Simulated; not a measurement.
# LaAs (model cell, started as CsCl type): phonon inputs changed, part 2 of 2

Which inputs matter for the phonons of LaAs (model cell, started as CsCl type), and which break the run?

DFT PBEsol, scalar-relativistic, plane waves, PAW.

So far, highest frequency on the path or at a solved wavevector (cm⁻¹): step 3 (phonons on a q mesh) 169.

The structure was built from a prototype and need not be the compound's stable phase.

## Step 5: Test: a typed displacement of 0.002 Å

The change under test: a typed displacement of 0.002 Å. A short step drowns in force noise and a long one picks up anharmonic terms. Against the base run the input also has finite displacements, to which this key belongs, in place of linear response, in a 2×2×2 supercell.

File input.yaml:

```yaml
crystal:
  lattice:
    - [3.6857417172, 0.0, 0.0]
    - [0.0, 3.6857417172, 0.0]
    - [0.0, 0.0, 3.6857417172]
  atoms:
    - { symbol: La, position: [0.0, 0.0, 0.0] }
    - { symbol: As, position: [0.5, 0.5, 0.5] }
kpoints:
  mp_grid: { grid: [12, 12, 12] }
hamiltonian:
  xc: pbesol
scf:
  occupations: { method: methfessel_paxton, width: 0.15 }
output:
  eigenvalues: true
phonons:
  method: fd
  supercell: [2, 2, 2]
  temperatures: { t_max: 1000, t_step: 50 }
  qpath:
    path:
      - [[0.0, 0.0, 0.0], [0.0, 0.5, 0.0], [0.5, 0.5, 0.0], [0.0, 0.0, 0.0], [0.5, 0.5, 0.5], [0.0, 0.5, 0.0]]
      - [[0.5, 0.5, 0.5], [0.5, 0.5, 0.0]]
    npoints: 10
  amplitude: 0.002
```

Command:

```
> dft run input.yaml --threads 4 --pin off --max-ram 7168MiB --backend cpu --events-out ev --progress --plain --runs-dir out
```

Numbers of over 12 decimals in the logs are rounded to 6 here.

Output:

```text
Engine: dft, aarch64-unknown-linux-gnu
Pseudopotentials: kind: paw
Pseudopotential: La, paw, valence charge 11, recommended cutoff 420 eV (normal), La.paw
Pseudopotential: As, paw, valence charge 15, recommended cutoff 420 eV (normal), As.paw
Functional definition: PBEsol
  exchange = pbesol_x
  correlation = pbesol_c
Crystal: 16 atoms, lattice volume = 400.557 Å³
Basis set: ecut = 420 eV, 7809 PW (Γ), exchange–correlation on 100×100×100 points (8 copies of the dense FFT grid, shifted against one another)
Bands: 124, of which v1, the nominal top of the filled ones, is band 104 counted from 1 (103 counted from 0)
Symmetry: 384 space group operations
k-points: 20 of 216
Non-local potential: La, projectors of the file, l = 0: 3, l = 1: 2, l = 2: 2, l = 3: 3
Non-local potential: As, projectors of the file, l = 0: 2, l = 1: 2, l = 2: 3, l = 3: 1
PAW form: soft (Blöchl's): semilocal exchange-correlation on the pseudo side does not see the compensation charge
PAW frozen core: La, regenerated for the run's functional, and the local potential with it (the file was generated under x = pbe(κ = 0.804, μ = 0.219515), c = pbe(β = 0.066725))
PAW frozen core: As, regenerated for the run's functional, and the local potential with it (the file was generated under x = pbe(κ = 0.804, μ = 0.219515), c = pbe(β = 0.066725))
PAW one-centre angular grid: La, 590 points (default); XC on 64 Gauss nodes
PAW one-centre angular grid: As, 590 points (default); XC on 64 Gauss nodes
Initial density: handed on by an earlier stage of this run
Initial wavefunctions: those handed on with the density
Functional: x = pbesol(κ = 0.804, μ = 0.123457), c = pbesol(β = 0.046)
SCF iter   1: F=—  HF=-87813.961154 eV  |F-HF|=—  |Δ(HF+E_count)|=         —  Δρ=2.08e-8  dr2=1.48e-12  ethr=1.00e-12  ⟨swp⟩=3.0  Hψ=6370  notcnv=0
preconditioner: auto → Kerker (q_TF=auto, 2.446 Å⁻¹)  [metal: Δε(μ)=0.028 eV  Ē_g=10.596 eV  σ=0.150 eV  W_gap=0.16  n_scr=92 (ndim 8)  ℏωp=19.6 eV  f_vac=0.000  D(μ)=8.42/eV (n_scr^D=56)]
SCF iter   2: F=-87813.961154 eV  HF=-87813.961154 eV  |F-HF|=5.82e-11  |Δ(HF+E_count)|=  4.37e-11  S|Δr|=    0.00e0  Δρ=1.24e-8  dr2=5.28e-13  ethr=1.00e-12  ⟨swp⟩=3.0  Hψ=4868  notcnv=0
SCF 1 converged in 2 iterations: F = -87813.961154 eV  dr2 = 5.28e-13
[...]
Bands: 17, of which v1, the nominal top of the filled ones, is band 13 counted from 1 (12 counted from 0)
Symmetry: 48 space group operations
k-points: 84 of 1728
[...]
eigensolver tolerance schedule: the retry pair's looser diagonalisation over-reported the residual by 120465.25 of it (diagonalisation noise at an unbounded share of the residual, at the tolerance the schedule requests for it); recorded, not acted on — ethr = c·dr2/N_el stays at c = 1.0e-1
[...]
SCF 2 converged in 2 iterations: F = -10976.745144 eV  dr2 = 2.38e-11
[...]
phonons: the bands overlap, so this run is a metal and interpolates without the dipole-dipole term. If the crystal is really an insulator or semiconductor, its LO-TO splitting is missing
Symmetry: 6 space group operations
k-points: 32 of 216 (time reversal used)
[...]
SCF 3 converged in 10 iterations: F = -87813.961149 eV  dr2 = 7.60e-13
[...]
```

The job ended after 89 s (4 threads of Arm Neoverse V2, shared host; peak memory 2.2 GiB).

The run was cut off at its time limit.

The program's message: “Warning: RAYON”

## Step 6: Test: first element's mass doubled

The change under test: first element's mass doubled. Force constants stay, and frequencies scale with the masses. Against the base run the input also has a 2×2×2 q mesh.

Edit input.yaml of step 5 so:

```diff
@@ -17,4 +17,4 @@
 phonons:
-  method: fd
-  supercell: [2, 2, 2]
+  method: dfpt
+  qmesh: [2, 2, 2]
   temperatures: { t_max: 1000, t_step: 50 }
@@ -25,2 +25,2 @@
     npoints: 10
-  amplitude: 0.002
+  masses: [{ species: La, mass: 277.811 }]
```

Output:

```text
Engine: dft, aarch64-unknown-linux-gnu
Pseudopotentials: kind: paw
Pseudopotential: La, paw, valence charge 11, recommended cutoff 420 eV (normal), La.paw
Pseudopotential: As, paw, valence charge 15, recommended cutoff 420 eV (normal), As.paw
Functional definition: PBEsol
  exchange = pbesol_x
  correlation = pbesol_c
Crystal: 2 atoms, lattice volume = 50.070 Å³
Basis set: ecut = 420 eV, 949 PW (Γ), exchange–correlation on 50×50×50 points (8 copies of the dense FFT grid, shifted against one another)
Bands: 17, of which v1, the nominal top of the filled ones, is band 13 counted from 1 (12 counted from 0)
Symmetry: 48 space group operations
k-points: 84 of 1728
Non-local potential: La, projectors of the file, l = 0: 3, l = 1: 2, l = 2: 2, l = 3: 3
Non-local potential: As, projectors of the file, l = 0: 2, l = 1: 2, l = 2: 3, l = 3: 1
PAW form: soft (Blöchl's): semilocal exchange-correlation on the pseudo side does not see the compensation charge
PAW frozen core: La, regenerated for the run's functional, and the local potential with it (the file was generated under x = pbe(κ = 0.804, μ = 0.219515), c = pbe(β = 0.066725))
PAW frozen core: As, regenerated for the run's functional, and the local potential with it (the file was generated under x = pbe(κ = 0.804, μ = 0.219515), c = pbe(β = 0.066725))
PAW one-centre angular grid: La, 590 points (default); XC on 64 Gauss nodes
PAW one-centre angular grid: As, 590 points (default); XC on 64 Gauss nodes
Initial density: superposition of atomic densities (neutral atoms: chi_scale 0, normalization atom), corrected by the library's trained network
Initial wavefunctions: pseudopotential atomic-orbital guess
Functional: x = pbesol(κ = 0.804, μ = 0.123457), c = pbesol(β = 0.046)
SCF iter   1: F=—  HF=-10976.752201 eV  |F-HF|=—  |Δ(HF+E_count)|=         —  Δρ=6.35e-3  dr2=2.94e-2  ethr=1.77e-3  ⟨swp⟩=4.0  Hψ=5591  notcnv=0
preconditioner: auto → Kerker (q_TF=auto, 2.446 Å⁻¹)  [metal: Δε(μ)=0.045 eV  Ē_g=10.908 eV  σ=0.150 eV  W_gap=0.25  n_scr=18 (ndim 8)  ℏωp=19.6 eV  f_vac=0.000  D(μ)=0.83/eV (n_scr^D=6)]
SCF iter   2: F=—  HF=-10976.747046 eV  |F-HF|=—  |Δ(HF+E_count)|=   5.15e-3  S|Δr|=    0.00e0  Δρ=3.67e-3  dr2=9.01e-3  ethr=1.13e-4  ⟨swp⟩=1.0  Hψ=2100  notcnv=0
SCF iter   3: F=—  HF=-10976.745319 eV  |F-HF|=—  |Δ(HF+E_count)|=   1.73e-3  S|Δr|=    0.00e0  Δρ=7.61e-4  dr2=3.37e-4  ethr=3.47e-5  ⟨swp⟩=2.1  Hψ=2837  notcnv=0
SCF iter   4: F=—  HF=-10976.745126 eV  |F-HF|=—  |Δ(HF+E_count)|=   1.93e-4  S|Δr|=    0.00e0  Δρ=4.57e-4  dr2=7.58e-5  ethr=1.30e-6  ⟨swp⟩=2.0  Hψ=2518  notcnv=0
SCF iter   5: F=—  HF=-10976.745145 eV  |F-HF|=—  |Δ(HF+E_count)|=   1.91e-5  S|Δr|=    0.00e0  Δρ=9.17e-5  dr2=3.26e-6  ethr=2.92e-7  ⟨swp⟩=2.1  Hψ=2493  notcnv=0
SCF iter   6: F=—  HF=-10976.745144 eV  |F-HF|=—  |Δ(HF+E_count)|=   8.91e-7  S|Δr|=    0.00e0  Δρ=2.47e-5  dr2=1.79e-7  ethr=1.25e-8  ⟨swp⟩=2.0  Hψ=2482  notcnv=0
SCF iter   7: F=—  HF=-10976.745144 eV  |F-HF|=—  |Δ(HF+E_count)|=   3.69e-7  S|Δr|=    0.00e0  Δρ=2.49e-6  dr2=1.96e-9  ethr=6.88e-10  ⟨swp⟩=2.4  Hψ=2238  notcnv=0
SCF iter   8: F=—  HF=-10976.745144 eV  |F-HF|=—  |Δ(HF+E_count)|=  8.26e-10  S|Δr|=    0.00e0  Δρ=4.35e-7  dr2=8.89e-11  ethr=7.52e-12  ⟨swp⟩=2.0  Hψ=1833  notcnv=0
SCF iter   9: F=—  HF=-10976.745144 eV  |F-HF|=—  |Δ(HF+E_count)|=  7.28e-12  S|Δr|=    0.00e0  Δρ=1.02e-7  dr2=2.62e-12  ethr=1.00e-12  ⟨swp⟩=6.0  Hψ=6714  notcnv=0
SCF iter  10: F=-10976.745144 eV  HF=-10976.745144 eV  |F-HF|=1.82e-12  |Δ(HF+E_count)|=    0.00e0  S|Δr|=    0.00e0  Δρ=2.50e-8  dr2=2.57e-13  ethr=1.00e-12  ⟨swp⟩=5.2  Hψ=5608  notcnv=0
SCF 1 converged in 10 iterations: F = -10976.745144 eV  dr2 = 2.57e-13
[...]
eigensolver tolerance schedule: the retry pair's looser diagonalisation over-reported the residual by 373656.80 of it (diagonalisation noise at an unbounded share of the residual, at the tolerance the schedule requests for it); recorded, not acted on — ethr = c·dr2/N_el stays at c = 1.0e-1
[...]
SCF 2 converged in 4 iterations: F = -10976.745144 eV  dr2 = 1.31e-12
phonons: the bands overlap, so this run is a metal and interpolates without the dipole-dipole term. If the crystal is really an insulator or semiconductor, its LO-TO splitting is missing
NSCF: frozen V_eff on 84 k-points
WARN: eigensolver did not converge in 3 slots of this pass, the one above among them; of largest residual over every band (k=44): 1 band(s) unlocked (lowest unlocked band 16, counted from 0; max residual 2.07e-5 eV among the unlocked bands, 2.07e-5 eV over every band); of lowest unlocked band (k=44): band 16
NSCF: frozen V_eff on 196 k-points
DFPT response loops at q = (0, 0, 0) (fractional): preconditioner auto → Kerker (q_TF=auto, 2.446 Å⁻¹) (partly filled bands, converged f_vac=0.000); β = 1.00, the filter's whole step (`scf.mixing.beta` (0.50) is not read by the response loops under this deck's `scf.mixing.preconditioner`; to damp them name `kerker` or `kerker_dos`, under which they read `scf.mixing.beta`, and type it under 1.00, their step now; both keys bind the ground state too); Broyden in place of MSR1
NSCF: frozen V_eff on 686 k-points
DFPT response loops at q = (0, 0, -0.5) (fractional): mixed as the last ones told, above
NSCF: frozen V_eff on 686 k-points
DFPT response loops at q = (0, -0.5, -0.5) (fractional): mixed as the last ones told, above
```

Run time: 70 s. Hardware: 4 threads; peak memory 1.1 GiB.

The run was cut off at the time limit after its SCF cycle had converged; no result of it is taken.

The program's message: “Warning: RAYON”

## Step 7: Outcome

```json
{
 "highest optical mode at the zone centre (no LO-TO term), base": "87.6 cm⁻¹",
 "lowest optical zone-centre mode, base": "87.6 cm⁻¹"
}
```

**Reading.** With a key typed from memory the run was refused at the start: a misspelt key. With a typed displacement of 0.002 Å the run was stopped at its time limit after 89 s, which says nothing on the setting. With first element's mass doubled the run was stopped at its time limit after 70 s, which says nothing on the setting. The base run itself has imaginary modes: it ran to its end, but the structure is not a minimum. With no gap, or one that is small against the smearing, the frequencies hang on the k mesh and the smearing, most of all near Kohn anomalies. A semilocal functional can close a gap that the real compound would have, so the metallic treatment may be an artefact of the level. Spin-orbit coupling is left out, which can matter for the heavy elements here. A phonon run warned that its eigensolver left some bands unconverged in a pass. The starting cell was built on a prototype and not taken from a measurement, so the phase need not exist. These are harmonic frequencies at zero temperature: anharmonic shifts, linewidths and thermal expansion are left out.

[Logs are printed without paths, hosts, clocks, repeated set-up lines and the standing remarks that a program may print on its own settings, such as how far it seeks lower states.]

[Hosts, paths, dates, database ids (printed as entryN), source tags and the programs' standing remarks are cut or masked in the printed files.]
